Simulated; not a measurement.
# 1T-SbTeI bilayer (like faces together) in a perpendicular field, part 2 of 4

Aim: how the 1T-SbTeI bilayer (like faces together) screens a field along its normal, and what the field does to its bands. A positive field points along +c.

Plane-wave DFT, PBE-D4, built-in PAW (the session's first sound run).

So far. Step 2 (Relaxing the slab): The lattice constant a goes from 4.277 to 4.235 Å.

### Step 3. Atoms held, field 0, start network

A sawtooth potential applies the field, turning back in the middle of the vacuum. With the dipole correction the typed value is the field outside the slab. The induced dipole is small, so the SCF threshold is tight.

The cell differs from the one that the last finished run ended in (c 50.155 → 28.447 Å).

Input file input.yaml:

```yaml
crystal:
  lattice:
    - [4.2345962401, 0.0, 0.0]
    - [-2.11729812, 3.6672679187, 0.0]
    - [0.0, 0.0, 28.4468265762]
  atoms:
    - { symbol: I, position: [0.6666666667, 0.3333333333, 0.3163797542] }
    - { symbol: Sb, position: [0.0, 0.0, 0.3882885521] }
    - { symbol: Te, position: [0.3333333333, 0.6666666667, 0.4482316232] }
    - { symbol: I, position: [0.0, 0.0, 0.6836202458] }
    - { symbol: Sb, position: [0.3333333333, 0.6666666667, 0.6117097101] }
    - { symbol: Te, position: [0.6666666667, 0.3333333333, 0.551685534] }
kpoints:
  mp_grid: { grid: [12, 12, 1] }
  band_path:
    path: [[0, 0, 0], [0.5, 0, 0], [0.33333333, 0.33333333, 0], [0, 0, 0]]
    npoints: 16
hamiltonian:
  xc: pbe
  dispersion: d4
scf:
  occupations: { method: fermi_dirac, width: 0.02585 }
  convergence: { dr2_threshold: 1.0e-10 }
efield:
  axis: 3
  dipole_correction: true
  ramp_position: 0.97
  ramp_width: 0.06
  amplitude: 0
output:
  dos: { projected: true, e_range: [-6, 5] }
  bader: true
  write_potential: true
  write_density: true
  volumetric_format: npy
  elf: true
```

Command:

```bash
dft run input.yaml --threads 4 --pin off --max-ram 12288MiB --backend cpu --events-out ev --progress --plain --runs-dir out
```

Numbers of over 12 decimals in the logs are rounded to 6 here.

Log:

```text
[...]
Crystal: 6 atoms, lattice volume = 441.762 Å³
Basis set: ecut = 420 eV, 8561 PW (Γ)
Bands: 58, of which v1, the nominal top of the filled ones, is band 48 counted from 1 (47 counted from 0)
Symmetry: 6 space group operations
[...]
k-points: 19 of 144 (time reversal used)
[...]
SCF iter   1: F=—  HF=-41958.461456 eV  |F-HF|=—  |Δ(HF+E_count)|=         —  Δρ=1.09e-3  dr2=1.14e-2  ethr=1.77e-3  p=-0.004 e·Å  D=-1.62e-3 V/Å  ΔV_dip=0.05 eV  dr2_dipole=2.49e-3  V_vac-E_F(+/−)=4.76/4.72 eV  ⟨swp⟩=13.4  Hψ=5720  notcnv=0  defer=1
efield: sawtooth ramp at fractional position 0.9700 (set: `efield.ramp_position`, or a place that a band, a saddle search or an elastic batch's reference lends), width 0.0600; the density the first Hamiltonian is built on has a dipole p = -0.004 e·Å; the dipole correction subtracts the counter field D = -1.62e-3 V/Å, which shifts the + side's vacuum level by +0.05 eV against the − side's; the planar-averaged density in the ramp window peaks in size at 1.1e-5 e/Å³
[...]
SCF iter   2: F=—  HF=-41958.465295 eV  |F-HF|=—  |Δ(HF+E_count)|=   3.84e-3  Δρ=8.86e-4  dr2=3.27e-2  ethr=1.19e-5  p=0.019 e·Å  D=7.66e-3 V/Å  ΔV_dip=-0.22 eV  dr2_dipole=1.65e-2  V_vac-E_F(+/−)=4.64/4.85 eV  ⟨swp⟩=3.9  Hψ=3026  notcnv=0  defer=66
[...]
SCF iter  13: F=-41958.463082 eV  HF=-41958.463082 eV  |F-HF|=3.64e-11  |Δ(HF+E_count)|=  5.09e-11  Δρ=7.78e-8  dr2=8.56e-11  ethr=1.00e-12  p=0.005 e·Å  D=1.99e-3 V/Å  ΔV_dip=-0.06 eV  dr2_dipole=2.32e-11  V_vac-E_F(+/−)=4.69/4.75 eV  ⟨swp⟩=12.8  Hψ=4270  notcnv=0
SCF 1 converged in 13 iterations: F = -41958.463082 eV  dr2 = 8.56e-11
[...]
NSCF: frozen V_eff on 49 k-points
efield: sawtooth ramp at fractional position 0.9700 (kept from the solve that this one continues, or follows in the run), width 0.0600; the density the first Hamiltonian is built on has a dipole p = 0.005 e·Å; the dipole correction subtracts the counter field D = 1.99e-3 V/Å, which shifts the + side's vacuum level by -0.06 eV against the − side's; the planar-averaged density in the ramp window peaks in size at 1.1e-5 e/Å³
[...]
SCF converged after 13 iterations
Free energy (F): -41958.463082 eV
[...]
Internal energy: -41958.463082 eV  (E = F + TS)
E sigma→0 (E₀):  -41958.463082 eV
Fermi energy:    1.510573 eV
Dipole field:    D = 0.001990 V/Å  (p = 0.004859 e·Å, saw-weighted, corrected)
Work function:   Φ+ = 4.6890 eV   Φ− = 4.7456 eV
Levels:          The Fermi level and band energies are counted from a zero that moves with the ramp; work functions are not
[...]
--- Band table (eV; the first three rows and the last of 19) ---
  k-point 0: bands = [... 44 lower, -0.2087, -0.0435, -0.0435, 1.0723, 1.9389, 2.1952, 2.3788, 2.3788, ... 6 higher]
  k-point 1: bands = [... 44 lower, -0.1964, -0.0221, 0.3686, 1.0068, 2.1506, 2.3288, 2.4820, 2.6366, ... 6 higher]
  k-point 2: bands = [... 44 lower, -0.2454, -0.0444, 0.5325, 0.7310, 2.1538, 2.6345, 2.7082, 2.9985, ... 6 higher]
  k-point 18: bands = [... 44 lower, -1.1080, -0.6627, 0.0063, 0.1438, 2.8410, 2.8476, 3.3522, 4.0129, ... 6 higher]
--- Bader charges: 6 sites ---
  site symbol  charge [e]  shift [e]
     0      I     -0.3614     0.0000
     1     Sb      0.7126     0.0000
     2     Te     -0.3552     0.0000
     3      I     -0.3606     0.0000
     4     Sb      0.7123     0.0000
     5     Te     -0.3476     0.0000
  estimated error of the sums over rays = 3.4e-4 e
```

Elapsed: 45 s, on 4 threads of Arm Neoverse V1, shared host; peak memory 1.4 GiB; 3 min of CPU time.

In the SCF lines HF is the Harris–Foulkes energy and dr2 the Hartree energy of the density residual, in eV; the loop may stop once dr2 is under the threshold and the program's other checks hold. Hψ counts applications of the Hamiltonian.

This step gave:

- dipole along the normal: 0.004859 e·Å
- gap along the path: 0.8666 eV
- smallest direct gap along the path: 0.8666 eV
- step between the vacuum levels: -0.05661 eV
- ionisation energy, upper face: 5.127 eV
- electron affinity, upper face: 4.261 eV
- ionisation energy, lower face: 5.184 eV
- gap, the smaller of path and mesh: 0.8666 eV

Running mean over a fixed 2.5 Å (it still follows the layers) of the planar mean; the ramp of the sawtooth is left out. The electron's electrostatic potential energy less the Fermi level by z:

z (Å), electron's electrostatic potential energy less the Fermi level (eV) and a bar from the least value:
```
        4       4.75 ##############################
        5       4.74 ##############################
        6       4.71 ##############################
        7       4.00 ###########################
        8       1.66 ###################
        9      -0.74 ###########
       10      -2.74 ####
       11      -3.93 
       12      -3.17 ###
       13      -0.74 ###########
       14       0.50 ###############
       15       0.38 ###############
       16      -2.40 #####
       17      -3.93 
       18      -3.49 ##
       19      -1.81 #######
       20       0.42 ###############
       21       2.91 ########################
       22       4.54 #############################
       23       4.68 ##############################
       24       4.69 ##############################
       25       4.69 ##############################
```

The density of states has structure finer than the step of the table below, so its rows give means over 0.2 eV, whole bins alone (the curve runs from -6 to 2.41 eV). Peaks (eV: height): -5.01: 13.4, -4.07: 11.6, -2.17: 13.6, -1.51: 12.8, 1.36: 13.4, 1.97: 10.4, 2.16: 10.2.

Table of density of states by energy, zero at the Fermi level of the run, which the smearing sets inside the gap; means over each step:

| energy (eV) | density of states (states/eV a cell) |
| --- | --- |
| -5.6 | 0 |
| -5.4 | 1.03 |
| -5.2 | 3.89 |
| -5.0 | 6.42 |
| -4.8 | 2.77 |
| -4.6 | 3.48 |
| -4.4 | 4.02 |
| -4.2 | 4.89 |
| -4.0 | 7.23 |
| -3.8 | 6.43 |
| -3.6 | 6.10 |
| -3.4 | 4.98 |
| -3.2 | 3.18 |
| -3.0 | 3.82 |
| -2.8 | 7.05 |
| -2.6 | 7.76 |
| -2.4 | 5.63 |
| -2.2 | 7.19 |
| -2.0 | 7.05 |
| -1.8 | 6.27 |
| -1.6 | 5.63 |
| -1.4 | 5.96 |
| -1.2 | 3.75 |
| -1.0 | 3.01 |
| -0.8 | 1.44 |
| -0.6 | 0.525 |
| -0.4 | 0.174 |
| -0.2 | 0 |
| 0.0 | 0 |
| 0.2 | 0 |
| 0.4 | 0.0256 |
| 0.6 | 0.671 |
| 0.8 | 2.10 |
| 1.0 | 6.04 |
| 1.2 | 9.17 |
| 1.4 | 7.78 |
| 1.6 | 4.55 |
| 1.8 | 4.72 |
| 2.0 | 6.66 |
| 2.2 | 7.24 |

Projected DOS per atom over height of the atomic layer and energy from the Fermi level. Layers: I Sb Te Te Sb I from below.

Values in states/eV, 22 rows by 6 columns, each cell a mean:
```
0.41 1.69 1.24 1.26 1.59 0.38
0.43 1.67 1.04 0.69 1.07 0.26
0.43 1.74 0.85 0.87 1.79 0.47
0.55 2.01 0.79 1.00 2.48 0.68
0.11 0.45 0.13 0.17 0.54 0.13
0.00 0.01 0.00 0.00 0.01 0.00
0.00 0.00 0.00 0.00 0.00 0.00
0.03 0.03 0.07 0.05 0.04 0.03
0.31 0.18 0.38 0.31 0.15 0.23
0.76 0.38 0.80 0.79 0.39 0.76
1.56 0.39 1.34 1.29 0.40 1.42
1.86 0.22 1.36 1.28 0.22 1.68
1.68 0.33 1.06 1.07 0.27 1.71
2.11 0.39 1.12 1.26 0.40 2.26
0.78 0.43 0.48 0.49 0.40 0.82
1.06 0.92 0.86 0.83 0.87 1.09
1.28 1.12 0.93 0.96 1.12 1.28
0.76 0.85 0.67 0.71 0.88 0.83
0.45 0.62 0.54 0.55 0.66 0.47
0.59 0.95 0.88 0.82 0.92 0.58
0.09 0.15 0.14 0.21 0.25 0.17
0.00 0.00 0.00 0.00 0.00 0.00
```
Columns: height of the atomic layer (Å) from 9 to 19.4 (not evenly spaced); rows upwards: energy from the Fermi level (eV) from -5.96 to 2.41.

The electronic bands at the labelled points (eV, zero at the Fermi level of the run, which the smearing sets inside the gap):

| point | band 45 | band 46 | band 47 | band 48 | band 49 | band 50 | band 51 | band 52 |
| --- | --- | --- | --- | --- | --- | --- | --- | --- |
| Γ | -1.72 | -1.55 | -1.55 | -0.44 | 0.43 | 0.68 | 0.87 | 0.87 |
| halfway | -1.87 | -1.65 | -1.44 | -1.08 | 0.81 | 1.30 | 1.40 | 1.82 |
| M | -2.13 | -1.96 | -1.87 | -1.64 | 0.91 | 1.04 | 1.54 | 1.89 |
| halfway | -2.49 | -2.17 | -1.50 | -1.41 | 1.28 | 1.33 | 1.66 | 2.20 |
| K | -2.62 | -2.17 | -1.50 | -1.37 | 1.33 | 1.34 | 1.84 | 2.50 |
| halfway | -2.28 | -1.74 | -1.20 | -0.89 | 1.03 | 1.20 | 1.68 | 1.95 |
| Γ | -1.72 | -1.55 | -1.55 | -0.44 | 0.43 | 0.68 | 0.87 | 0.87 |

Valence density in the ca plane at fractional y = 0.000, with atoms of Sb and I within 0.2 Å of it. It is the smooth field of the valence electrons, not physical close to the nuclei.

Ten steps, logarithmic in the rise over the least value, from '0' (0 e/Å³) to '9' (17 e/Å³), each cell a mean:
```
00000000000000001358963100000000000000123699
00000000000000001235542110000000000000112455
00000000000000111122221111000000111000111233
00000000000011111111111111100001111111111111
00000000000012221100011121110011222221110000
00000000000012221100011122110011222222110000
00000000000011211100111111100011121111111110
00000000000001111111111111000001111111111122
00000000000000001123332110000000000000112344
00000000000000001247753100000000000000113578
00000000000000001369974100000000000000123799
```
Columns run along c (16.0 Å, from fractional 0.14 to 0.70 of the cell), rows up along a (4.2 Å). Atoms in or near the plane, at fractional coordinates: Sb at (0.39, 0.00), I at (0.68, 0.00).

Electrostatic potential energy in the ca plane at fractional y = 0.000, with atoms of Sb and I within 0.2 Å of it. With pseudopotentials it is smooth inside the atoms' cores, unlike the true potential.

Ten even steps from '0' (-25 eV) to '9' (6 eV), each cell a mean:
```
99999999999999999999984000005899999999999999
99999999999999999999986200037899999999999999
99999999999999999999988644578889999999898888
99999999999999999988888888888888999988888878
99999999999999999887789999888778899887777777
99999999999999999887789999987777899887777766
99999999999999999988889988888778899987788777
99999999999999999999888776788888999998888888
99999999999999999999987421257899999999999999
99999999999999999999985000026899999999999999
99999999999999999999973000005899999999999999
```
Columns run along c (16.0 Å, from fractional 0.07 to 0.63 of the cell; values clipped at the 3rd and 97th percentile), rows up along a (4.2 Å). Atoms in or near the plane, at fractional coordinates: Sb at (0.39, 0.00).

ELF in the ca plane at fractional y = 0.000, with atoms of Sb and I within 0.2 Å of it. It is the smooth field of the valence electrons, not physical close to the nuclei.

Values, 6 rows by 16 columns, each cell a mean:
```
0.00 0.00 0.00 0.01 0.05 0.14 0.34 0.15 0.29 0.09 0.02 0.07 0.07 0.09 0.57 0.41
0.00 0.00 0.01 0.11 0.43 0.45 0.33 0.38 0.46 0.39 0.10 0.40 0.38 0.24 0.39 0.67
0.00 0.00 0.02 0.28 0.71 0.72 0.30 0.22 0.57 0.59 0.21 0.62 0.62 0.45 0.26 0.20
0.00 0.00 0.02 0.24 0.68 0.69 0.29 0.26 0.56 0.57 0.19 0.59 0.59 0.42 0.26 0.36
0.00 0.00 0.00 0.06 0.29 0.32 0.35 0.36 0.40 0.29 0.07 0.29 0.28 0.17 0.46 0.65
0.00 0.00 0.00 0.01 0.02 0.13 0.32 0.08 0.27 0.06 0.01 0.04 0.04 0.10 0.58 0.35
```
Columns run along c (16.0 Å, from fractional 0.14 to 0.70 of the cell), rows up along a (4.2 Å). Atoms in or near the plane, at fractional coordinates: Sb at (0.39, 0.00), I at (0.68, 0.00).

The gap is 0.87 eV, with the valence edge 5.13 eV and the conduction edge 4.26 eV under the upper vacuum level. Spin-orbit coupling, left out in this run, matters for the bands of elements this heavy.

### Step 4. Single point, field 0.1 V/Å

Changes to input.yaml since step 3:

```diff
@@ -26,8 +26,6 @@
   dipole_correction: true
-  ramp_position: 0.97
-  ramp_width: 0.06
-  amplitude: 0
+  ramp_position: 0.968
+  ramp_width: 0.064
+  amplitude: 0.1
 output:
-  dos: { projected: true, e_range: [-6, 5] }
-  bader: true
   write_potential: true
@@ -35,2 +33 @@
   volumetric_format: npy
-  elf: true
```

Log:

```text
[...]
Crystal: 6 atoms, lattice volume = 441.762 Å³
Basis set: ecut = 420 eV, 8561 PW (Γ)
Bands: 58, of which v1, the nominal top of the filled ones, is band 48 counted from 1 (47 counted from 0)
Symmetry: 6 space group operations
[...]
k-points: 19 of 144 (time reversal used)
[...]
k-point 0: bands = [... 44 lower, -0.2042, -0.0487, -0.0487, 1.0737, 1.9354, 2.1959, 2.3817, 2.3817, ... 6 higher]
  k-point 1: bands = [... 44 lower, -0.1925, -0.0269, 0.3678, 1.0065, 2.1514, 2.3280, 2.4846, 2.6412, ... 6 higher]
  k-point 2: bands = [... 44 lower, -0.2422, -0.0484, 0.5354, 0.7270, 2.1549, 2.6347, 2.7100, 2.9961, ... 6 higher]
  k-point 18: bands = [... 44 lower, -1.1254, -0.6660, -0.0167, 0.1622, 2.8340, 2.8625, 3.3421, 4.0184, ... 6 higher]
[key lines of the parts left out:]
SCF converged after 14 iterations
Free energy (F): -41958.468819 eV
Fermi energy:    1.509275 eV
Dipole field:    D = 0.045007 V/Å  (p = 0.109876 e·Å, saw-weighted, corrected)
```

Wall time 38 s (4 threads); peak memory 1.2 GiB; 2.5 min of CPU time.

The dipole is 0.110 e·Å, 0.105 e·Å from its value without field, and the gap 0.862 eV.

### Step 5. Atoms held, field -0.1 V/Å

Changes to input.yaml since step 4:

```diff
@@ -28,3 +28,3 @@
   ramp_width: 0.064
-  amplitude: 0.1
+  amplitude: -0.1
 output:
```

Log:

```text
[...]
Crystal: 6 atoms, lattice volume = 441.762 Å³
Basis set: ecut = 420 eV, 8561 PW (Γ)
Bands: 58, of which v1, the nominal top of the filled ones, is band 48 counted from 1 (47 counted from 0)
Symmetry: 6 space group operations
[...]
k-points: 19 of 144 (time reversal used)
[...]
k-point 0: bands = [... 44 lower, -0.2200, -0.0326, -0.0326, 1.0701, 1.9381, 2.1976, 2.3708, 2.3708, ... 6 higher]
  k-point 1: bands = [... 44 lower, -0.2075, -0.0115, 0.3685, 1.0072, 2.1456, 2.3297, 2.4747, 2.6277, ... 6 higher]
  k-point 2: bands = [... 44 lower, -0.2554, -0.0349, 0.5251, 0.7385, 2.1500, 2.6348, 2.7026, 3.0034, ... 6 higher]
  k-point 18: bands = [... 44 lower, -1.0917, -0.6581, 0.0287, 0.1251, 2.8316, 2.8464, 3.3607, 4.0074, ... 6 higher]
[key lines of the parts left out:]
SCF converged after 16 iterations
Free energy (F): -41958.467845 eV
Fermi energy:    1.509542 eV
Dipole field:    D = -0.041018 V/Å  (p = -0.100137 e·Å, saw-weighted, corrected)
```

Wall time 39 s (4 threads); peak memory 1.2 GiB; 2.6 min of CPU time.

The dipole is -0.100 e·Å, -0.105 e·Å from its value without field, and the gap 0.868 eV.

### Step 6. Atoms held, field 0.5 V/Å

Changes to input.yaml since step 5:

```diff
@@ -26,5 +26,5 @@
   dipole_correction: true
-  ramp_position: 0.968
-  ramp_width: 0.064
-  amplitude: -0.1
+  ramp_position: 0.9106
+  ramp_width: 0.1788
+  amplitude: 0.5
 output:
```

Log:

```text
[...]
Crystal: 6 atoms, lattice volume = 441.762 Å³
Basis set: ecut = 420 eV, 8561 PW (Γ)
Bands: 58, of which v1, the nominal top of the filled ones, is band 48 counted from 1 (47 counted from 0)
Symmetry: 6 space group operations
[...]
k-points: 19 of 144 (time reversal used)
[...]
k-point 0: bands = [... 44 lower, -0.2551, -0.0123, -0.0123, 1.0717, 1.8852, 2.2232, 2.3422, 2.3422, ... 6 higher]
  k-point 1: bands = [... 44 lower, -0.2457, 0.0100, 0.3562, 1.0057, 2.1139, 2.3230, 2.4473, 2.6079, ... 6 higher]
  k-point 2: bands = [... 44 lower, -0.2946, -0.0134, 0.5009, 0.7449, 2.1322, 2.6397, 2.6790, 3.0101, ... 6 higher]
  k-point 18: bands = [... 44 lower, -1.0351, -0.6677, -0.1124, 0.2315, 2.7905, 2.9094, 3.2867, 4.0400, ... 6 higher]
[key lines of the parts left out:]
SCF converged after 17 iterations
Free energy (F): -41958.596824 eV
Fermi energy:    1.483365 eV
Dipole field:    D = 0.217225 V/Å  (p = 0.530318 e·Å, saw-weighted, corrected)
```

Elapsed: 40 s, on 4 threads; peak memory 1.2 GiB; 2.6 min of CPU time.

The dipole is 0.530 e·Å, 0.525 e·Å from its value without field, and the gap 0.813 eV.

### Step 7. Single point, field -0.3 V/Å

Changes to input.yaml since step 6:

```diff
@@ -26,6 +26,8 @@
   dipole_correction: true
-  ramp_position: 0.9106
-  ramp_width: 0.1788
-  amplitude: 0.5
+  ramp_position: 0.9655
+  ramp_width: 0.069
+  amplitude: -0.3
 output:
+  dos: { projected: true, e_range: [-6, 5] }
+  bader: true
   write_potential: true
@@ -33 +35,2 @@
   volumetric_format: npy
+  elf: true
```

Log:

```text
[...]
Crystal: 6 atoms, lattice volume = 441.762 Å³
Basis set: ecut = 420 eV, 8561 PW (Γ)
Bands: 58, of which v1, the nominal top of the filled ones, is band 48 counted from 1 (47 counted from 0)
Symmetry: 6 space group operations
[...]
k-points: 19 of 144 (time reversal used)
[...]
k-point 18: bands = [... 44 lower, -1.0626, -0.6453, 0.0718, 0.0871, 2.7962, 2.8523, 3.3727, 3.9968, ... 6 higher]
--- Bader charges: 6 sites ---
  site symbol  charge [e]  shift [e]
     0      I     -0.3409     0.0000
     1     Sb      0.7186     0.0000
     2     Te     -0.3665     0.0000
     3      I     -0.3809     0.0000
     4     Sb      0.7058     0.0000
     5     Te     -0.3361     0.0000
  estimated error of the sums over rays = 3.6e-4 e
[key lines of the parts left out:]
SCF converged after 17 iterations
Free energy (F): -41958.508880 eV
Fermi energy:    1.501020 eV
Dipole field:    D = -0.127076 V/Å  (p = -0.310234 e·Å, saw-weighted, corrected)
```

Run time: 49 s. Hardware: 4 threads; peak memory 1.4 GiB; 3.2 min of CPU time.

The dipole is -0.310 e·Å, -0.315 e·Å from its value without field, and the gap 0.860 eV.

### Step 8. Response, atoms held

This step: plane-wave DFT, PBE-D4, built-in PAW; response to a field along the normal, atoms held.

The dipoles give the slope, and the difference of two potentials shows where the field is screened.

Numbers from this step:

```
equivalent conductor thickness p/(ε₀AE) : 12.24 Å
distance between the outer atoms        : 10.45 Å
```

Dipole of the cell against applied field:

| applied field (V/Å) | dipole of the cell (e·Å) |
| --- | --- |
| -0.300 | -0.310 |
| -0.100 | -0.100 |
| 0.000 | 0.00486 |
| 0.100 | 0.110 |
| 0.500 | 0.530 |

Local field over the applied field, running mean. From the potentials at -0.1 and 0.1 V/Å; running mean over 2.5 Å. Table of local field over applied field by z:

| z (Å) | local field over applied field |
| --- | --- |
| 4.5 | 0.998 |
| 5.0 | 0.995 |
| 5.5 | 0.986 |
| 6.0 | 0.960 |
| 6.5 | 0.900 |
| 7.0 | 0.783 |
| 7.5 | 0.623 |
| 8.0 | 0.446 |
| 8.5 | 0.278 |
| 9.0 | 0.145 |
| 9.5 | 0.0705 |
| 10.0 | 0.0402 |
| 10.5 | 0.0253 |
| 11.0 | 0.0164 |
| 11.5 | 0.0134 |
| 12.0 | 0.0178 |
| 12.5 | 0.0411 |
| 13.0 | 0.0877 |
| 13.5 | 0.134 |
| 14.0 | 0.159 |
| 14.5 | 0.157 |
| 15.0 | 0.129 |
| 15.5 | 0.0802 |
| 16.0 | 0.0356 |
| 16.5 | 0.0162 |
| 17.0 | 0.0138 |
| 17.5 | 0.0181 |
| 18.0 | 0.0281 |
| 18.5 | 0.0437 |
| 19.0 | 0.0767 |
| 19.5 | 0.157 |
| 20.0 | 0.295 |
| 20.5 | 0.465 |
| 21.0 | 0.641 |
| 21.5 | 0.798 |
| 22.0 | 0.908 |
| 22.5 | 0.964 |
| 23.0 | 0.987 |
| 23.5 | 0.996 |
| 24.0 | 0.999 |

Electrons, planar mean, per unit field. Table of induced electron density by z:

| z (Å) | induced electron density (e/Å³ per V/Å) |
| --- | --- |
| 5 | 2.0e-5 |
| 6 | 1.9e-4 |
| 7 | 0.00130 |
| 8 | 0.00339 |
| 9 | 7.8e-4 |
| 10 | -1.7e-4 |
| 11 | 3.7e-4 |
| 12 | -2.3e-4 |
| 13 | -8.2e-4 |
| 14 | -6.0e-4 |
| 15 | 0.00102 |
| 16 | 2.7e-4 |
| 17 | -4.6e-4 |
| 18 | 1.6e-4 |
| 19 | -2.2e-4 |
| 20 | -0.00177 |
| 21 | -0.00254 |
| 22 | -4.7e-4 |
| 23 | -5.5e-5 |
| 24 | -5.4e-6 |

The smaller of the gaps on the path and on the k-mesh, counted as 0 under 0.03 eV. Table of gap by applied field:

| applied field (V/Å) | gap (eV) |
| --- | --- |
| -0.300 | 0.860 |
| -0.100 | 0.868 |
| 0.000 | 0.867 |
| 0.100 | 0.862 |
| 0.500 | 0.814 |

By hand: between -0.1 and 0.1 V/Å the dipole changes by 0.2100 e·Å, a slope of 1.050 e·Å²/V. A perfect conductor of thickness t has p = ε₀AEt, so t = 180.95 × 1.050 / 15.529 = 12.24 Å (e/ε₀ = 180.95 V·Å, A in Å²).

The induced dipole is that of a conductor 12.24 Å thick.

[end of part 2 of 4]

[Logs are printed without paths, hosts, clocks, repeated set-up lines and the standing remarks that a program may print on its own settings, such as how far it seeks lower states.]

[Hosts, paths, dates, database ids (printed as entryN), source tags and the programs' standing remarks are cut or masked in the printed files.]

[Maps of the electrostatic potential energy from the program leave out the sawtooth potential of an applied field or a dipole correction, so their vacuum need not be flat; planar profiles and work functions include it.]

[The density of states shown here was stored with 400 of the rows of the run's finer table, so its peaks can read low, often by over a quarter, or be missed, and its means over a window can be off by a tenth or more.]
